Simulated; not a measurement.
# Au(111) / 3 × (3 Pt(111), 3 Au(111)) / Au(111): do interface resistances add?

Do coherent reflections add up in Au(111) / 3 × (3 Pt(111), 3 Au(111)) / Au(111)?

Calculated with an electronic-structure code; plane-wave DFT, PBE, PAW files; ballistic transport by layer matching (Landauer), zero bias; PAW set soft_1, in the first sound run; inputs show where later runs differ.

## (1) Set-up

The cell holds 24 atoms: 15 Au and 9 Pt. Cell: a = 2.884 Å, b = 2.884 Å, c = 54.163 Å, α = 90.0°, β = 90.0°, γ = 120.0°. It derives from Au and Pt. Regions: lead, 9 atoms (9 Au); films, 15 atoms (9 Pt and 6 Au). The structure is stacked along c, and the current runs across the ab planes.

## (2) With 3 films

The film is laid into the lead at the lead's in-plane lattice, and the cell closes on the lead's own image. The mesh across the current, 30×30, is finer than the density's, because channels open and close sharply across the zone. Energies from -1 to 1 eV in steps of 0.036 eV cover the slope of the Fermi function at 300 K, so the program can form a conductance.

File input.yaml:

```yaml
crystal:
  lattice:
    - [2.8837582304, 0.0, 0.0]
    - [-1.4418791152, 2.4974078859, 0.0]
    - [0.0, 0.0, 54.1634370426]
  atoms:
    - { symbol: Au, position: [0.0, 0.0, 0.0217358689] }
    - { symbol: Au, position: [0.3333333333, 0.6666666667, 0.0652076068] }
    - { symbol: Au, position: [0.6666666667, 0.3333333333, 0.1086793446] }
    - { symbol: Au, position: [0.0, 0.0, 0.1521510824] }
    - { symbol: Pt, position: [0.3333333333, 0.6666666667, 0.1932160587] }
    - { symbol: Pt, position: [0.6666666667, 0.3333333333, 0.2318742734] }
    - { symbol: Pt, position: [0.0, 0.0, 0.2705324881] }
    - { symbol: Au, position: [0.3333333333, 0.6666666667, 0.3115974644] }
    - { symbol: Au, position: [0.6666666667, 0.3333333333, 0.3550692023] }
    - { symbol: Au, position: [0.0, 0.0, 0.3985409401] }
    - { symbol: Pt, position: [0.3333333333, 0.6666666667, 0.4396059164] }
    - { symbol: Pt, position: [0.6666666667, 0.3333333333, 0.4782641311] }
    - { symbol: Pt, position: [0.0, 0.0, 0.5169223458] }
    - { symbol: Au, position: [0.3333333333, 0.6666666667, 0.5579873221] }
    - { symbol: Au, position: [0.6666666667, 0.3333333333, 0.6014590599] }
    - { symbol: Au, position: [0.0, 0.0, 0.6449307977] }
    - { symbol: Pt, position: [0.3333333333, 0.6666666667, 0.685995774] }
    - { symbol: Pt, position: [0.6666666667, 0.3333333333, 0.7246539887] }
    - { symbol: Pt, position: [0.0, 0.0, 0.7633122035] }
    - { symbol: Au, position: [0.3333333333, 0.6666666667, 0.8043771797] }
    - { symbol: Au, position: [0.6666666667, 0.3333333333, 0.8478489176] }
    - { symbol: Au, position: [0.0, 0.0, 0.8913206554] }
    - { symbol: Au, position: [0.3333333333, 0.6666666667, 0.9347923932] }
    - { symbol: Au, position: [0.6666666667, 0.3333333333, 0.9782641311] }
kpoints:
  mp_grid: { grid: [15, 15, 1] }
hamiltonian:
  xc: pbe
  pseudopotentials: { kind: paw, paw: { folder: soft_1 } }
scf:
  occupations: { method: fermi_dirac, width: 0.1 }
output:
  transmission: { leads: [[0, 1]], kmesh: [30, 30], e_range: [-1.0, 1.0], de: 0.036 }
  write_potential: true
  write_density: true
  volumetric_format: npy
  elf: true
```

Launch:

```console
> dft run input.yaml --threads 4 --pin off --max-ram 8192MiB --backend cpu --events-out ev --progress --plain --runs-dir out
```

Numbers of over 12 decimals in the logs are rounded to 6 here.

Output:

```text
Engine: dft, aarch64-unknown-linux-gnu
Pseudopotentials: kind: paw
Pseudopotential: Au, paw, valence charge 19, recommended cutoff 420 eV (normal), soft_1/Au.paw
Pseudopotential: Pt, paw, valence charge 18, recommended cutoff 420 eV (normal), soft_1/Pt.paw
Functional definition: PBE
  parameter kappa = 0.804
  parameter beta = 0.066725
  exchange = pbe_x(kappa = kappa, mu = beta*pi^2/3)
  correlation = pbe_c(beta = beta)
Crystal: 24 atoms, lattice volume = 390.081 Å³
Basis set: ecut = 420 eV, 7597 PW (Γ)
Bands: 269, of which v1, the nominal top of the filled ones, is band 224 counted from 1 (223 counted from 0)
Symmetry: 12 space group operations
Space group: P-3m1 (ITA 164), of the structure as read, at distance tolerance 7.3e-5 Å
k-points: 27 of 225
Non-local potential: Au, projectors of the file, l = 0: 3, l = 1: 2, l = 2: 2, l = 3: 1
Non-local potential: Pt, projectors of the file, l = 0: 3, l = 1: 2, l = 2: 2, l = 3: 1
PAW form: soft (Blöchl's): semilocal exchange-correlation on the pseudo side does not see the compensation charge
PAW one-centre angular grid: Au, 590 points (default); XC on 64 Gauss nodes
PAW one-centre angular grid: Pt, 590 points (default); XC on 64 Gauss nodes
Initial density: superposition of atomic densities (chi_scale 0.1, normalization cell, long waves of neutral atoms (reshape's long-wave potential 33.76 eV rms, cloud 2.72 Å wide))
Initial wavefunctions: pseudopotential atomic-orbital guess
Functional: x = pbe(κ = 0.804, μ = 0.219515), c = pbe(β = 0.066725)
SCF iter   1: F=—  HF=-310012.199846 eV  |F-HF|=—  |Δ(HF+E_count)|=         —  Δρ=1.25e-1  dr2=5.98e2  ethr=3.10e-3  ⟨swp⟩=4.7  Hψ=21954  notcnv=0  defer=390
preconditioner: auto → Kerker (q_TF=auto, 2.791 Å⁻¹)  [metal: Δε(μ)=0.001 eV  Ē_g=9.950 eV  σ=0.100 eV  W_gap=0.00  n_scr=174 (ndim 8)  ℏωp=30.0 eV  f_vac=0.000  D(μ)=16.44/eV (n_scr^D=160)]
SCF iter   2: F=—  HF=-309998.364403 eV  |F-HF|=—  |Δ(HF+E_count)|=    1.38e1  Δρ=6.58e-2  dr2=3.05e2  ethr=3.10e-3  ⟨swp⟩=2.0  Hψ=11256  notcnv=0  defer=742
SCF iter   3: F=—  HF=-309990.406784 eV  |F-HF|=—  |Δ(HF+E_count)|=    7.96e0  Δρ=1.75e-2  dr2=1.61e1  ethr=3.10e-3  ⟨swp⟩=2.3  Hψ=11281  notcnv=0  defer=776
SCF iter   4: F=—  HF=-309989.592701 eV  |F-HF|=—  |Δ(HF+E_count)|=   8.14e-1  Δρ=6.46e-3  dr2=4.85e0  ethr=3.10e-3  ⟨swp⟩=1.8  Hψ=8427  notcnv=0  defer=753
SCF iter   5: F=—  HF=-309989.408329 eV  |F-HF|=—  |Δ(HF+E_count)|=   1.84e-1  Δρ=2.99e-3  dr2=2.81e0  ethr=1.08e-3  ⟨swp⟩=2.0  Hψ=6757  notcnv=0  defer=762
SCF iter   6: F=—  HF=-309989.387362 eV  |F-HF|=—  |Δ(HF+E_count)|=   2.10e-2  Δρ=1.73e-3  dr2=1.83e0  ethr=6.29e-4  ⟨swp⟩=1.1  Hψ=7091  notcnv=0  defer=756
SCF iter   7: F=—  HF=-309989.380347 eV  |F-HF|=—  |Δ(HF+E_count)|=   7.01e-3  Δρ=1.21e-3  dr2=8.32e-1  ethr=4.09e-4  ⟨swp⟩=1.1  Hψ=7524  notcnv=0  defer=753
SCF iter   8: F=—  HF=-309989.375877 eV  |F-HF|=—  |Δ(HF+E_count)|=   4.47e-3  Δρ=4.14e-4  dr2=1.06e-1  ethr=1.86e-4  ⟨swp⟩=1.1  Hψ=6736  notcnv=0  defer=750
SCF iter   9: F=—  HF=-309989.375324 eV  |F-HF|=—  |Δ(HF+E_count)|=   5.54e-4  Δρ=1.40e-4  dr2=6.65e-3  ethr=2.36e-5  ⟨swp⟩=1.0  Hψ=6513  notcnv=0  defer=750
SCF iter  10: F=—  HF=-309989.375260 eV  |F-HF|=—  |Δ(HF+E_count)|=   6.33e-5  Δρ=5.24e-5  dr2=3.33e-4  ethr=1.49e-6  ⟨swp⟩=1.0  Hψ=6513  notcnv=0  defer=750
SCF iter  11: F=—  HF=-309989.375253 eV  |F-HF|=—  |Δ(HF+E_count)|=   7.53e-6  Δρ=2.20e-5  dr2=6.02e-5  ethr=7.45e-8  ⟨swp⟩=1.0  Hψ=6514  notcnv=0  defer=750
SCF iter  12: F=—  HF=-309989.375206 eV  |F-HF|=—  |Δ(HF+E_count)|=   4.70e-5  Δρ=9.95e-6  dr2=1.15e-5  ethr=1.35e-8  ⟨swp⟩=1.0  Hψ=6822  notcnv=0  defer=750
SCF iter  13: F=—  HF=-309989.375206 eV  |F-HF|=—  |Δ(HF+E_count)|=   3.19e-7  Δρ=3.90e-6  dr2=1.93e-6  ethr=2.58e-9  ⟨swp⟩=1.1  Hψ=6529  notcnv=0  defer=750
SCF iter  14: F=—  HF=-309989.375205 eV  |F-HF|=—  |Δ(HF+E_count)|=   6.45e-8  Δρ=1.64e-6  dr2=2.31e-7  ethr=4.31e-10  ⟨swp⟩=1.0  Hψ=6514  notcnv=0  defer=750
SCF iter  15: F=-309989.375205 eV  HF=-309989.375205 eV  |F-HF|=3.48e-8  |Δ(HF+E_count)|=   7.92e-9  Δρ=7.07e-7  dr2=3.57e-8  ethr=2.24e-11  ⟨swp⟩=10.7  Hψ=28706  notcnv=0
SCF 1 converged in 15 iterations: F = -309989.375205 eV  dr2 = 3.57e-8
  greatest PAW one-centre occupation: 1.000 electrons in one spin orbital (limit 2), on the Au atom at site 14 (counted from 0), in its partial waves of l = 0
transmission: 829 of 8281 steps passed
transmission: 1657 of 8281 steps passed
[...]
transmission: 8281 of 8281 steps passed
SCF converged after 15 iterations
Free energy (F): -309989.375205 eV
Harris-Foulkes:  -309989.375205 eV  (|F-HF|=3.48e-8)
Internal energy: -309988.780245 eV  (E = F + TS)
E sigma→0 (E₀):  -309989.077725 eV
Entropy (-TS):   -0.594960 eV (-24.790 meV/atom)
Fermi energy:    21.594043 eV
--- Per-component energies (eV) ---
  E_band       = -4262.045352
  E_kinetic    = 14056.799270
  E_local      = -39387.001590  (includes V_loc(G=0)·N_el)
  E_nonlocal   = 3305.223329
  E_hartree    = 16467.778468
  E_xc         = -5327.784412
  E_vxc        = -6374.778825  (∫ρ·V_xc dr)
  E_paw        = -231328.427683  (= ΣΔE_a)
  E_vpaw       = -8797.877134  (= ΣTr[D̂ρ^β])
  E_aug_tail   = 0.035538  (compensation charges beyond the density's cutoff)
  E_ewald      = -67775.403165
  E_smearing   = -0.594960  (= −TS)
  E_closure    = -0.000000  (closes the sum)
  Σ components = -309989.375205   (vs F -309989.375205, Δ=0.00e0)
--- Band table (eV; the first three rows and the last of 27) ---
  k-point 0: bands = [... 220 lower, 20.0055, 20.0064, 20.0064, 20.0078, 20.0078, 20.2654, 20.2654, 20.2930, ... 41 higher]
  k-point 1: bands = [... 220 lower, 19.9756, 19.9861, 19.9930, 19.9959, 20.0906, 20.2383, 20.3292, 20.3501, ... 41 higher]
  k-point 2: bands = [... 220 lower, 19.9770, 19.9944, 20.0180, 20.1934, 20.3638, 20.4434, 20.4578, 20.4743, ... 41 higher]
  k-point 26: bands = [... 220 lower, 24.3855, 24.3855, 24.3913, 24.4741, 24.5194, 24.5194, 24.6168, 24.6168, ... 41 higher]
--- Transmission ---
  basis      : 61 plane waves across, 91 finite elements along
  points     : 91, standing for a mesh of 30 x 30
  filling    : by the input's occupations and mesh, since the crystals that have channels conduct as metals do. If one of these is a semiconductor, that mesh has misplaced its level
  energies   : 56 from -1.000000 to 0.980000 eV about the Fermi level, 0.036000 eV apart; the leads are filled to 0.000000 eV, and channels, transmission and decay are at 0.008000 eV
  crystal 0  : Au1, at the sites [0, 1], period 2.3546 Å, over 21.19 Å; its Hamiltonian steps by up to 1.4 meV
    offset         : up to 0.0000 Å between an atom of the period and one for which it stands
    filled         : 33.6 meV over the level at which it is neutral
    channels       : 7.966667e-1 a spin
    conductance    : 8.5466e14 S/m² at 300 K; may be off by some 0.0 % by where its bands' edges are placed, 4.1 % from the k-mesh, 0.4 % from the distance to neutral
    slowest decay  : 0.0835 /Å at (0.0667, 0.0000)
  junction   : crystal 0 to crystal 0, -0.70 to 51.11 Å
    transmission   : 5.170068e-1 a spin
    conductance    : 5.6348e14 S/m² at 300 K (5.9232e14 on every other point, 5.6053e14 on every other energy)
    error estimate : 0.5 % from the energy spacing and 0.0 % from band edges of the leads and from resonances (wavevectors taken as independent; lower de), 6.6 % from the k-mesh, 1.5 % from the steps of its leads' Hamiltonians or their offsets (lay more layers), 0.6 % from the distance to neutral
    resistance     : 6.0463e-4 Ω µm² beyond half of each lead's own
```

It took 5.8 min on 4 threads of Arm Neoverse V1, shared host; peak memory 3.1 GiB; 18 min of CPU time.

The column dr2 measures how far the density is from self-consistency, as an energy; F and HF (Harris–Foulkes) agree once it is small.

This step gave:

| Property | Result |
| --- | --- |
| free energy | -309989.3752 eV |
| energy at zero smearing | -309989.0777 eV |
| Fermi energy | 21.59 eV |
| cell area | 7.202 Å² |
| step of the lead's potential | 1.4 meV |
| ballistic conductance of the lead | 8.55e14 S/m² |
| estimated errors of the lead's conductance | 0, 4.1, 0.4 % (band edges, k-mesh, distance from neutral) |
| lead conductance per cell | 0.7944 G₀ |
| conductance of the junction | 5.63e14 S/m² |
| junction conductance per cell | 0.5238 G₀ |
| estimated errors of the junction's conductance | 0.5, 0, 6.6, 1.5, 0.6 % (energy step, band edges, k-mesh, leads' steps, distance from neutral) |
| area resistance that the stack adds (contact term taken off, spin by spin) | 0.6046 fΩ m² |

Per spin. Transmission, zone mean against energy, zero at the Fermi level:

```
energy (eV)  transmission, zone mean
     -1.000                    0.430
     -0.928                    0.532
     -0.856                    0.487
     -0.784                    0.513
     -0.712                    0.582
     -0.676                    0.583
     -0.604                    0.515
     -0.532                    0.513
     -0.460                    0.543
     -0.388                    0.511
     -0.316                    0.519
     -0.244                    0.498
     -0.172                    0.509
     -0.100                    0.550
     -0.028                    0.524
      0.008                    0.517
      0.080                    0.557
      0.152                    0.551
      0.224                    0.582
      0.296                    0.605
      0.368                    0.567
      0.440                    0.613
      0.476                    0.632
      0.512                    0.611
      0.584                    0.618
      0.620                    0.637
      0.656                    0.629
      0.692                    0.613
      0.764                    0.623
      0.836                    0.648
      0.908                    0.688
      0.980                    0.674
```

Per spin. The open channels, zone mean, lead by energy, zero at the Fermi level:

```
energy (eV)  open channels, zone mean, lead
     -1.000                           0.657
     -0.928                           0.683
     -0.856                           0.697
     -0.784                            0.71
     -0.712                           0.723
     -0.676                           0.723
     -0.604                           0.723
     -0.532                           0.737
     -0.460                           0.737
     -0.388                            0.75
     -0.316                            0.79
     -0.244                           0.783
     -0.172                           0.783
     -0.100                           0.783
     -0.028                           0.797
      0.008                           0.797
      0.080                           0.797
      0.152                           0.797
      0.224                           0.843
      0.296                           0.843
      0.368                           0.837
      0.440                           0.837
      0.512                           0.837
      0.584                           0.837
      0.656                           0.837
      0.692                           0.837
      0.764                            0.85
      0.836                           0.863
      0.908                           0.877
      0.980                           0.873
```

Transmission over k1 and k2. At 0.0080 eV from the Fermi level.

Values, 12 rows by 16 columns, each cell a mean:
```
0.37 0.70 0.82 0.60 0.58 0.56 0.68 0.73 0.59 0.17 0.00 0.00 0.00 0.00 0.00 0.00
0.61 0.79 0.88 0.98 0.90 0.81 0.89 0.94 0.87 0.79 0.39 0.05 0.00 0.00 0.00 0.00
0.42 0.49 0.97 0.96 0.88 0.75 0.79 0.83 0.99 0.95 0.66 0.35 0.05 0.00 0.00 0.00
0.55 0.49 0.83 0.72 0.83 0.80 0.28 0.43 0.89 0.75 0.76 0.73 0.42 0.26 0.00 0.00
0.50 0.67 0.91 0.76 0.70 0.18 0.40 0.09 0.44 0.25 0.74 0.73 0.89 0.65 0.40 0.01
0.57 0.82 0.93 0.94 0.87 0.51 0.44 0.00 0.02 0.20 0.61 0.85 0.98 0.94 0.85 0.42
0.42 0.38 0.82 0.96 0.86 0.72 0.16 0.09 0.12 0.17 0.05 0.52 0.80 0.92 0.89 0.73
0.22 0.00 0.40 0.62 0.81 0.74 0.74 0.43 0.53 0.11 0.36 0.58 0.86 0.72 0.90 0.52
0.01 0.00 0.00 0.09 0.42 0.71 0.80 0.83 0.91 0.61 0.72 0.83 0.83 0.80 0.90 0.49
0.14 0.00 0.00 0.00 0.03 0.46 0.68 0.97 0.98 0.81 0.74 0.70 0.95 0.98 0.92 0.54
0.10 0.00 0.00 0.00 0.00 0.02 0.33 0.71 0.86 0.92 0.79 0.76 0.80 0.83 0.82 0.85
0.62 0.06 0.17 0.06 0.01 0.16 0.07 0.47 0.62 0.57 0.52 0.41 0.36 0.56 0.62 0.37
```
Columns: k1 (b1) from -0.5 to 0.467; rows upwards: k2 (b2) from -0.5 to 0.467.

Open channels over k1 and k2. At 0.0080 eV from the Fermi level.

Ten even steps from '_' (0.00) to '@' (1.00), each cell a mean:
```
@@@@@@@@@@@@@@@@@@@@@@@@@@@@@@@@@@@@@@__________________##@@
@@@@@@@@@@@@@@@@@@@@@@@@@@@@@@@@@@@@@@____________________==
@@@@@@@@@@@@@@@@@@@@@@@@@@@@@@@@@@@@@@##____________________
@@@@@@@@@@@@@@@@@@@@@@@@@@@@@@@@@@@@@@@@@@--________________
@@@@@@@@@@@@@@@@@@@@@@@@@@@@@@@@@@@@@@@@@@@@**______________
@@@@@@@@@@@@@@@@@@@@@@@@@@@@@@@@@@@@@@@@@@@@@@%%..__________
@@@@@@@@@@@@@@@@@@@@@@@@@@@@@@@@@@@@@@@@@@@@@@@@@@--________
@@@@@@@@@@@@@@@@@@@@@@@@@@@@@@@@@@@@@@@@@@@@@@@@@@@@**______
@@@@@@@@@@@@@@@@@@@@@@@@@@######@@@@@@@@@@@@@@@@@@@@@@@@@@@@
@@@@@@@@@@@@@@@@@@@@@@@@@@______++@@@@@@@@@@@@@@@@@@@@@@@@@@
@@@@@@@@@@@@@@@@@@@@@@@@@@________::@@@@@@@@@@@@@@@@@@@@@@@@
@@@@@@@@@@@@@@@@@@@@@@@@@@@@::______@@@@@@@@@@@@@@@@@@@@@@@@
@@@@@@@@@@@@@@@@@@@@@@@@@@@@@@++++++@@@@@@@@@@@@@@@@@@@@@@@@
@@......@@@@@@@@@@@@@@@@@@@@@@@@@@@@@@@@@@@@@@@@@@@@@@@@@@@@
@@________**@@@@@@@@@@@@@@@@@@@@@@@@@@@@@@@@@@@@@@@@@@@@@@@@
@@__________--@@@@@@@@@@@@@@@@@@@@@@@@@@@@@@@@@@@@@@@@@@@@@@
@@____________..%%@@@@@@@@@@@@@@@@@@@@@@@@@@@@@@@@@@@@@@@@@@
@@________________++@@@@@@@@@@@@@@@@@@@@@@@@@@@@@@@@@@@@@@@@
@@__________________--@@@@@@@@@@@@@@@@@@@@@@@@@@@@@@@@@@@@@@
@@..____________________@@@@@@@@@@@@@@@@@@@@@@@@@@@@@@@@@@@@
@@@@==__________________@@@@@@@@@@@@@@@@@@@@@@@@@@@@@@@@@@@@
@@@@@@##################@@@@@@@@@@@@@@@@@@@@@@@@@@@@@@@@@@@@
```
Columns: k1 (b1) from -0.5 to 0.467; rows upwards: k2 (b2) from -0.5 to 0.467.

ELF in the ca plane at fractional y = 0.000, with atoms of Au and Pt within 0.2 Å of it. It is the smooth field of the valence electrons, not physical close to the nuclei.

Ten even steps from '0' (0.12) to '9' (0.78), each cell a mean:
```
86411111000011112468752111100011122566642111
54311121100122111355532112211112122456531112
32111333211233211123221123322223322223211233
11112344211244321111111244322234421112111244
21112343211244311112111234322234421122211234
43211222111122211244421122211122222345421122
65311111000111111456642111110111122566642111
96421110000001112479852111100001112567652111
```
Columns run along c (16.0 Å, from fractional 0.02 to 0.32 of the cell), rows up along a (2.9 Å). Atoms in or near the plane, at fractional coordinates: Au at (0.15, 0.00), Pt at (0.27, 0.00).

Electrostatic potential energy in the ca plane at fractional y = 0.000, with atoms of Au and Pt within 0.2 Å of it. With pseudopotentials it is smooth inside the atoms' cores, unlike the true potential.

Values in eV, 5 rows by 16 columns, each cell a mean:
```
-17  21  22  24  22  22  -8 -19  20  22  24  22   9 -31   3  22
 11  20   9  21  11  18  15  10  19  10  19   9  19   6  19  11
 21  19   0  19   3  14  22  21  18  -1  16  -1  20  21  22   4
  1  21  15  22  16  20   8  -1  20  16  21  15  17 -10  15  16
-21  20  23  24  23  22 -12 -23  19  23  24  23   6 -31  -1  23
```
Columns run along c (16.0 Å, from fractional 0.02 to 0.32 of the cell; values clipped at the 3rd and 97th percentile), rows up along a (2.9 Å). Atoms in or near the plane, at fractional coordinates: Au at (0.15, 0.00), Pt at (0.27, 0.00).

Valence density in the ca plane at fractional y = 0.000, with atoms of Au and Pt within 0.2 Å of it. It is the smooth field of the valence electrons, not physical close to the nuclei.

Ten steps, logarithmic in the rise over the least value, from '0' (0 e/Å³) to '9' (14 e/Å³), each cell a mean:
```
98521111000011112689973111100011123789852111
76311222100122211467752122211122222577632122
43112343211244321234321234422234322234321234
21112454322355421112111245432345431122111345
22112454311344321122211234432344422222211245
64211233211233211356532223321233322356531233
87421111100111112578863112110112123688742111
98621110000001112699973111100011114799862111
```
Columns run along c (16.0 Å, from fractional 0.02 to 0.32 of the cell), rows up along a (2.9 Å). Atoms in or near the plane, at fractional coordinates: Au at (0.15, 0.00), Pt at (0.27, 0.00).

The lead's potential steps by 1.4 meV from period to period, small in itself. The program estimates the junction's conductance to 6.6 % from the k-mesh, 0.6 % from the leads' distance from neutral and 1.5 % from their steps.

By hand: 1/G − 1/G_lead = 1/0.5635 − 1/0.8547 = 0.605 fΩ m² with G in 10¹⁵ S/m².

(Continued in part 2 of 2.)

[Logs are printed without paths, hosts, clocks, repeated set-up lines and the standing remarks that a program may print on its own settings, such as how far it seeks lower states.]

[Hosts, paths, dates, database ids (printed as entryN), source tags and the programs' standing remarks are cut or masked in the printed files.]
